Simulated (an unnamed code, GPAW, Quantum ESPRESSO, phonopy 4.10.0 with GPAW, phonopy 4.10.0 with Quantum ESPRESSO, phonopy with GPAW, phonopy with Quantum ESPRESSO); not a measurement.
## AlBiTe3 (Pm-3m): converging finite-displacement phonons

Wanted: convergence of finite-displacement phonons of AlBiTe3 (Pm-3m).

Main program and level: Quantum ESPRESSO 7.5; DFT LDA, scalar-relativistic, plane waves, JTH PAW pseudopotentials (first level).

Report form: the programs' logs are mostly left out.

The structure was built from a prototype and need not be the compound's stable phase.

## 1. Set-up

Symmetry: Pm-3m, No. 221, cubic system. Conventional cell: a = 5.335 Å, b = 5.335 Å, c = 5.335 Å, α = 90.00°, β = 90.00°, γ = 90.00°. Nearest to Bi lie 12 Te at 3.77 Å. Al has 6 Te at 2.67 Å nearest. Nearest to Te lie 2 Al at 2.67 Å and 4 Bi at 3.77 Å. Farther neighbours and most contacts between anions are not listed.

## 2. A first look

A cheap run with smearing and empty bands tells whether the crystal has a gap, which sets the smearing width and the k meshes later on.

This step: DFT LDA, scalar-relativistic, plane waves, PAW; PAW set soft_1 (unnamed code).

Contents of input.yaml:

```yaml
crystal:
  lattice:
    - [5.335, 0.0, 0.0]
    - [0.0, 5.335, 0.0]
    - [0.0, 0.0, 5.335]
  atoms:
    - { symbol: Bi, position: [0.0, 0.0, 0.0] }
    - { symbol: Al, position: [0.5, 0.5, 0.5] }
    - { symbol: Te, position: [0.5, 0.5, 0.0] }
    - { symbol: Te, position: [0.5, 0.0, 0.5] }
    - { symbol: Te, position: [0.0, 0.5, 0.5] }
kpoints:
  mp_grid: { grid: [4, 4, 4] }
hamiltonian:
  xc: lda
  pseudopotentials: { kind: paw, paw: { folder: soft_1 }, xc_functional: pbe }
scf:
  occupations: { method: gaussian, width: 0.1 }
output:
  forces: true
  stress: true
  eigenvalues: true
```

Started as:

```
dft run input.yaml --threads 4 --pin off --max-ram 9216MiB --backend cpu --events-out ev --progress --plain --runs-dir out
```

The job ended after 1.1 s (4 threads of Arm Neoverse V1, shared host; peak memory 0.44 GiB; 3.7 s of CPU time).

Numbers from this step:

| Property | Result |
| --- | --- |
| pressure | -3.169 GPa |
| volume per atom | 30.37 Å³ |
| gap on the k-mesh | 0 eV |

No gap opens on this mesh, so smearing is kept; the start stands at -3.2 GPa.

## 3. Relaxing the cell, Quantum ESPRESSO LDA

A level has its own equilibrium cell, which is sought here; levels that aren't relaxed below take the first one's cell. Plane waves with JTH PAW potentials: the basis doesn't move with the atoms and converges with the cutoff.

This step: DFT LDA, scalar-relativistic, plane waves, JTH PAW pseudopotentials (Quantum ESPRESSO 7.5).

Contents of relax.py:

```python
import os
import numpy as np
from ase.io import read, write
from ase.calculators.espresso import Espresso, EspressoProfile
from ase.constraints import FixSymmetry
from ase.optimize import BFGS
from ase.filters import FrechetCellFilter

def calculator(label):
    return Espresso(profile=EspressoProfile(command='mpirun -n 4 pw.x -nk 4', pseudo_dir=os.path.abspath('pseudo')), directory=label,
                    pseudopotentials={'Bi': 'Bi.upf', 'Al': 'Al.upf', 'Te': 'Te.upf'}, kpts=(8, 8, 8),
                    input_data=dict(ecutwfc=54.0, ecutrho=270.0, occupations='smearing', smearing='fd', degauss=0.00735, conv_thr=1e-10,
                                    mixing_beta=0.7, electron_maxstep=200, tprnfor=True, tstress=True))

atoms = read('POSCAR')
atoms.set_constraint(FixSymmetry(atoms, symprec=1e-3))
atoms.calc = calculator('relax')
opt = BFGS(FrechetCellFilter(atoms), trajectory='relax.traj')
if not opt.run(fmax=0.002, steps=80):
    raise RuntimeError('relaxation not converged')
print('cell', atoms.cell.cellpar().round(4), 'volume per atom', round(atoms.get_volume() / len(atoms), 4))
```

Contents of POSCAR:

```
Bi Al Te
 1.0000000000000000
     5.3350000000000000    0.0000000000000000    0.0000000000000000
     0.0000000000000000    5.3350000000000000    0.0000000000000000
     0.0000000000000000    0.0000000000000000    5.3350000000000000
 Bi  Al  Te 
   1   1   3
Direct
  0.0000000000000000  0.0000000000000000  0.0000000000000000
  0.5000000000000000  0.5000000000000000  0.5000000000000000
  0.5000000000000000  0.5000000000000000  0.0000000000000000
  0.5000000000000000  0.0000000000000000  0.5000000000000000
  0.0000000000000000  0.5000000000000000  0.5000000000000000
```

Started as:

```
python relax.py
```

The steps of the relaxation:

```
step  energy less that of the first step (eV)  volume (Å³)
   1                                   0.0000       151.85
   2                                  -0.0146       151.06
   3                                  -0.0968       141.15
   4                                  -0.0981       141.97
   5                                  -0.0981       141.91
```

```
conventional cell, symmetrised  before  after  change
                         a (Å)   5.335  5.216  -2.2 %
                         b (Å)   5.335  5.216  -2.2 %
                         c (Å)   5.335  5.216  -2.2 %
              volume (Å³/atom)   30.37  28.38  -6.5 %
```

Final coordinates:

```xyz
5
Lattice="5.2160 0.0000 0.0000 0.0000 5.2160 0.0000 0.0000 0.0000 5.2160" Properties=species:S:1:pos:R:3 pbc="T T T"
Bi    0.0000    0.0000    0.0000
Al    2.6080    2.6080    2.6080
Te    2.6080    2.6080    0.0000
Te    2.6080    0.0000    2.6080
Te    0.0000    2.6080    2.6080
```

Numbers from this step:

```yaml
volume_per_atom: 28.38 Å³
```

The cutoff is raised for this step, since the stress converges more slowly than the forces and a low one would shrink the cell.

## 4. Displaced cells, Quantum ESPRESSO LDA (own cell)

At the zone centre all cells move alike, so single atoms of the unit cell are moved, by 0.02 Å along the few directions that symmetry leaves unlike. A plane-wave run of another program serves as the yardstick of the series.

Contents of forces.py:

```python
import os
import numpy as np
from ase.io import read, write
from ase.calculators.espresso import Espresso, EspressoProfile
from glob import glob

def calculator(label):
    return Espresso(profile=EspressoProfile(command='mpirun -n 4 pw.x -nk 4', pseudo_dir=os.path.abspath('pseudo')), directory=label,
                    pseudopotentials={'Bi': 'Bi.upf', 'Al': 'Al.upf', 'Te': 'Te.upf'}, kpts=(8, 8, 8),
                    input_data=dict(ecutwfc=40.0, ecutrho=200.0, occupations='smearing', smearing='fd', degauss=0.00735, conv_thr=1e-10,
                                    mixing_beta=0.7, electron_maxstep=200, tprnfor=True, tstress=False))

forces = []
for name in sorted(glob('POSCAR-*')):
    atoms = read(name, format='vasp')
    atoms.calc = calculator(name.replace('POSCAR', 'disp'))
    forces.append(atoms.get_forces())
    print(name, 'energy', round(atoms.get_potential_energy(), 6), 'eV  largest force', round(float(abs(forces[-1]).max()), 5), 'eV/A', flush=True)
np.save('forces.npy', np.array(forces))
```

Contents of POSCAR:

```
Bi Al Te
 1.0000000000000000
     5.2160077999999999    0.0000000000000000    0.0000000000000000
     0.0000000000000000    5.2160077999999999    0.0000000000000000
     0.0000000000000000    0.0000000000000000    5.2160077999999999
 Bi  Al  Te 
   1   1   3
Direct
  0.0000000000000000  0.0000000000000000  0.0000000000000000
  0.5000000000000000  0.5000000000000000  0.5000000000000000
  0.5000000000000000  0.5000000000000000  0.0000000000000000
  0.5000000000000000  0.0000000000000000  0.5000000000000000
  0.0000000000000000  0.5000000000000000  0.5000000000000000
```

Contents of displace.py:

```python
import phonopy
from phonopy.interface.calculator import read_crystal_structure, write_supercells_with_displacements

cell, info = read_crystal_structure('POSCAR', interface_mode='vasp')
ph = phonopy.Phonopy(cell, supercell_matrix=[1, 1, 1], primitive_matrix='P')
ph.generate_displacements(distance=0.02)
write_supercells_with_displacements('vasp', ph.supercell, ph.supercells_with_displacements)
ph.save('phonopy_disp.yaml')
print(len(ph.supercells_with_displacements), 'displaced supercells of', len(ph.supercell), 'atoms')
```

Started as:

```
python displace.py
python forces.py
```

The largest force components lie between 0.039 and 0.18 eV/Å. The forces are taken at 40 Ry, well under the cutoff of the relaxation, so they carry a larger basis error.

## 5. Force constants by phonopy, Quantum ESPRESSO LDA (own cell)

Forces over shifts give the constants, symmetry fills in the rest, and the drift of the forces is removed so that the acoustic modes vanish at Γ.

Contents of phonons.py:

```python
import numpy as np
import phonopy

ph = phonopy.load('phonopy_disp.yaml', produce_fc=False, is_nac=False)
f = np.load('forces.npy')
ph.forces = f - f.mean(axis=1, keepdims=True)
ph.produce_force_constants()
ph.symmetrize_force_constants()
ph.run_qpoints([[0, 0, 0]])
print('THz', np.round(ph.qpoints.frequencies[0], 3))
ph.set_irreps([0, 0, 0], degeneracy_tolerance=0.05)
ph.show_irreps()
```

Started as:

```
python phonons.py
```

Numbers from this step:

- highest optical zone-centre mode (no LO-TO term): 308.2 cm⁻¹
- lowest optical zone-centre mode: -72.73 cm⁻¹

No LO-TO term; unit eigenvectors of the mass-weighted matrix. Modes at Γ, with each element's share of the kinetic energy (negative means imaginary):

```
mode  frequency (cm⁻¹)  symmetry  Bi %  Al %  Te %
   1             -72.7       T1u    48     1    51
   2             -72.7       T1u    48     1    51
   3             -72.7       T1u    48     1    51
   4             -56.2       T2u     0     0   100
   5             -56.2       T2u     0     0   100
   6             -56.2       T2u     0     0   100
   7               0.0       T1u    34     4    62
   8               0.0       T1u    34     4    62
   9               0.0       T1u    34     4    62
  10              13.5       T1u    18    22    59
  11              13.5       T1u    18    22    59
  12              13.5       T1u    18    22    59
  13             308.2       T1u     0    72    28
  14             308.2       T1u     0    72    28
  15             308.2       T1u     0    72    28
```

Displacements in mode 1 (-72.7 cm⁻¹), the largest set to 1:
```
Bi1 -0.02  1.00  0.18
Al2 -0.01  0.47  0.08
Te3  0.02 -0.92  0.02
Te4  0.02  0.11 -0.16
Te5  0.00 -0.92 -0.16
```

Displacements in mode 15 (308.2 cm⁻¹), the largest set to 1:
```
Bi1  0.00  0.00  0.00
Al2  0.00 -0.52  1.00
Te3  0.00 -0.02 -0.28
Te4  0.00  0.15  0.04
Te5  0.00 -0.02  0.04
```

The lowest optical mode at Γ is imaginary, 73i cm⁻¹.

## 6. Forces on displaced atoms, k mesh 11×11×11

Forces are sums over the zone, so the k mesh is scanned at a fixed cell. Atomic orbitals (sz(dzp)) on a grid make a smaller and less complete basis than plane waves.

This step: DFT LDA, scalar-relativistic, numerical atomic orbitals (sz(dzp)), GPAW PAW setups (GPAW 26.7.0).

Contents of forces.py:

```python
import os
import numpy as np
from ase.io import read, write
from gpaw import GPAW, FermiDirac
from glob import glob
from ase.parallel import parprint, world

def calculator(label):
    return GPAW(mode='lcao', basis='sz(dzp)', h=0.14, xc='LDA', kpts={'size': (11, 11, 11), 'gamma': True},
                occupations=FermiDirac(0.1), convergence={'density': 1e-7}, maxiter=200, txt=label + '.txt')

forces = []
for name in sorted(glob('POSCAR-*')):
    atoms = read(name, format='vasp')
    atoms.calc = calculator(name.replace('POSCAR', 'disp'))
    forces.append(atoms.get_forces())
    parprint(name, 'energy', round(atoms.get_potential_energy(), 6), 'eV  largest force', round(float(abs(forces[-1]).max()), 5), 'eV/A', flush=True)
if world.rank == 0:
    np.save('forces.npy', np.array(forces))
```

POSCAR is that of step 4.

displace.py is that of step 4.

Started as:

```
python displace.py
mpirun -n 4 gpaw python forces.py
```

The largest force components lie between 0.036 and 0.28 eV/Å.

## 7. Force constants by phonopy, k mesh 11×11×11

phonons.py is that of step 5.

Started as:

```
python phonons.py
```

The highest optical mode goes from 308 cm⁻¹ in the first run to 384 cm⁻¹ in the same cell.

## 8. The two compared: Quantum ESPRESSO LDA JTH PAW 40 (own cell) and GPAW LDA sz(dzp), k 11x11x11

Both runs label their modes, so like is set beside like.

Worked out from the results:

```yaml
root_mean_square_difference: 41.25 cm⁻¹
largest_difference: 75.75 cm⁻¹
```

Optical modes, paired by symmetry label. Frequencies side by side, by row:

```
q (reciprocal lattice)  mode  Quantum ESPRESSO LDA JTH PAW 40 (own cell) (cm⁻¹)  GPAW LDA sz(dzp), k 11x11x11 (cm⁻¹)
                 0 0 0     1                                             -72.73                               -77.79
                 0 0 0     2                                             -72.73                               -77.79
                 0 0 0     3                                             -72.73                               -77.79
                 0 0 0     4                                             -56.18                               -58.88
                 0 0 0     5                                             -56.18                               -58.88
                 0 0 0     6                                             -56.18                               -58.88
                 0 0 0    10                                              13.54                               -18.62
                 0 0 0    11                                              13.54                               -18.62
                 0 0 0    12                                              13.54                               -18.62
                 0 0 0    13                                              308.2                                  384
                 0 0 0    14                                              308.2                                  384
                 0 0 0    15                                              308.2                                  384
```

The largest difference on the solved modes is 75.8 cm⁻¹, 25 % of the first level's highest frequency, on a mode that goes from 308 to 384 cm⁻¹.

## 9. Displaced cells, k mesh 3×3×3

forces.py, as its differences from that of step 6:

```diff
@@ -8,3 +8,3 @@
 def calculator(label):
-    return GPAW(mode='lcao', basis='sz(dzp)', h=0.14, xc='LDA', kpts={'size': (11, 11, 11), 'gamma': True},
+    return GPAW(mode='lcao', basis='sz(dzp)', h=0.14, xc='LDA', kpts={'size': (3, 3, 3), 'gamma': True},
                 occupations=FermiDirac(0.1), convergence={'density': 1e-7}, maxiter=200, txt=label + '.txt')
```

POSCAR is that of step 6.

displace.py is that of step 6.

Started as:

```
python displace.py
mpirun -n 4 gpaw python forces.py
```

The largest force components lie between 0.088 and 0.27 eV/Å.

## 10. Force constants by phonopy, k mesh 3×3×3

phonons.py is that of step 7.

Started as:

```
python phonons.py
```

The highest optical mode goes from 308 cm⁻¹ in the first run to 379 cm⁻¹ in the same cell.

## 11. The two compared: Quantum ESPRESSO LDA JTH PAW 40 (own cell) and GPAW LDA sz(dzp), k 3x3x3

Worked out from the results:

| Quantity | Value |
| --- | --- |
| root-mean-square difference | 57.78 cm⁻¹ |
| largest difference | 73.12 cm⁻¹ |

Optical modes, paired by symmetry label. Frequencies side by side, by row:

```
q (reciprocal lattice)  mode  Quantum ESPRESSO LDA JTH PAW 40 (own cell) (cm⁻¹)  GPAW LDA sz(dzp), k 3x3x3 (cm⁻¹)
                 0 0 0     1                                             -72.73                            -118.8
                 0 0 0     2                                             -72.73                            -118.8
                 0 0 0     3                                             -72.73                            -118.8
                 0 0 0     4                                             -56.18                            -129.3
                 0 0 0     5                                             -56.18                            -129.3
                 0 0 0     6                                             -56.18                            -129.3
                 0 0 0    10                                              13.54                            -14.97
                 0 0 0    11                                              13.54                            -14.97
                 0 0 0    12                                              13.54                            -14.97
                 0 0 0    13                                              308.2                             379.5
                 0 0 0    14                                              308.2                             379.5
                 0 0 0    15                                              308.2                             379.5
```

The largest difference on the solved modes is 73.1 cm⁻¹, 24 % of the first level's highest frequency, on a mode that goes from 56i to 129i cm⁻¹.

## 12. Forces on displaced atoms, k mesh 4×4×4

forces.py, as its differences from that of step 9:

```diff
@@ -8,3 +8,3 @@
 def calculator(label):
-    return GPAW(mode='lcao', basis='sz(dzp)', h=0.14, xc='LDA', kpts={'size': (3, 3, 3), 'gamma': True},
+    return GPAW(mode='lcao', basis='sz(dzp)', h=0.14, xc='LDA', kpts={'size': (4, 4, 4), 'gamma': True},
                 occupations=FermiDirac(0.1), convergence={'density': 1e-7}, maxiter=200, txt=label + '.txt')
```

POSCAR is that of step 9.

displace.py is that of step 9.

Started as:

```
python displace.py
mpirun -n 4 gpaw python forces.py
```

The largest force components lie between 0.048 and 0.28 eV/Å.

## 13. Force constants by phonopy, k mesh 4×4×4

phonons.py is that of step 10.

Started as:

```
python phonons.py
```

The highest optical mode goes from 308 cm⁻¹ in the first run to 382 cm⁻¹ in the same cell.

## 14. The two compared: Quantum ESPRESSO LDA JTH PAW 40 (own cell) and GPAW LDA sz(dzp), k 4x4x4

Worked out from the results:

```
root-mean-square difference : 41.23 cm⁻¹
largest difference          : 73.69 cm⁻¹
```

Optical modes, paired by symmetry label. Frequencies side by side, by row:

```
q (reciprocal lattice)  mode  Quantum ESPRESSO LDA JTH PAW 40 (own cell) (cm⁻¹)  GPAW LDA sz(dzp), k 4x4x4 (cm⁻¹)
                 0 0 0     1                                             -72.73                            -84.71
                 0 0 0     2                                             -72.73                            -84.71
                 0 0 0     3                                             -72.73                            -84.71
                 0 0 0     4                                             -56.18                            -59.09
                 0 0 0     5                                             -56.18                            -59.09
                 0 0 0     6                                             -56.18                            -59.09
                 0 0 0    10                                              13.54                            -21.34
                 0 0 0    11                                              13.54                            -21.34
                 0 0 0    12                                              13.54                            -21.34
                 0 0 0    13                                              308.2                             381.9
                 0 0 0    14                                              308.2                             381.9
                 0 0 0    15                                              308.2                             381.9
```

The largest difference on the solved modes is 73.7 cm⁻¹, 24 % of the first level's highest frequency, on a mode that goes from 308 to 382 cm⁻¹.

## 15. Displaced cells, k mesh 6×6×6

forces.py, as its differences from that of step 12:

```diff
@@ -8,3 +8,3 @@
 def calculator(label):
-    return GPAW(mode='lcao', basis='sz(dzp)', h=0.14, xc='LDA', kpts={'size': (4, 4, 4), 'gamma': True},
+    return GPAW(mode='lcao', basis='sz(dzp)', h=0.14, xc='LDA', kpts={'size': (6, 6, 6), 'gamma': True},
                 occupations=FermiDirac(0.1), convergence={'density': 1e-7}, maxiter=200, txt=label + '.txt')
```

POSCAR is that of step 12.

displace.py is that of step 12.

Started as:

```
python displace.py
mpirun -n 4 gpaw python forces.py
```

The largest force components lie between 0.037 and 0.28 eV/Å.

## 16. Force constants by phonopy, k mesh 6×6×6

phonons.py is that of step 13.

Started as:

```
python phonons.py
```

The highest optical mode goes from 308 cm⁻¹ in the first run to 384 cm⁻¹ in the same cell.

(Continued in part 2 of 2.)

[Host names and launcher messages were left out of these logs when they were recorded.]

[Logs are printed without paths, hosts, clocks, repeated set-up lines and the standing remarks that a program may print on its own settings, such as how far it seeks lower states.]

[Hosts, paths, dates, database ids (printed as entryN), source tags and the programs' standing remarks are cut or masked in the printed files.]
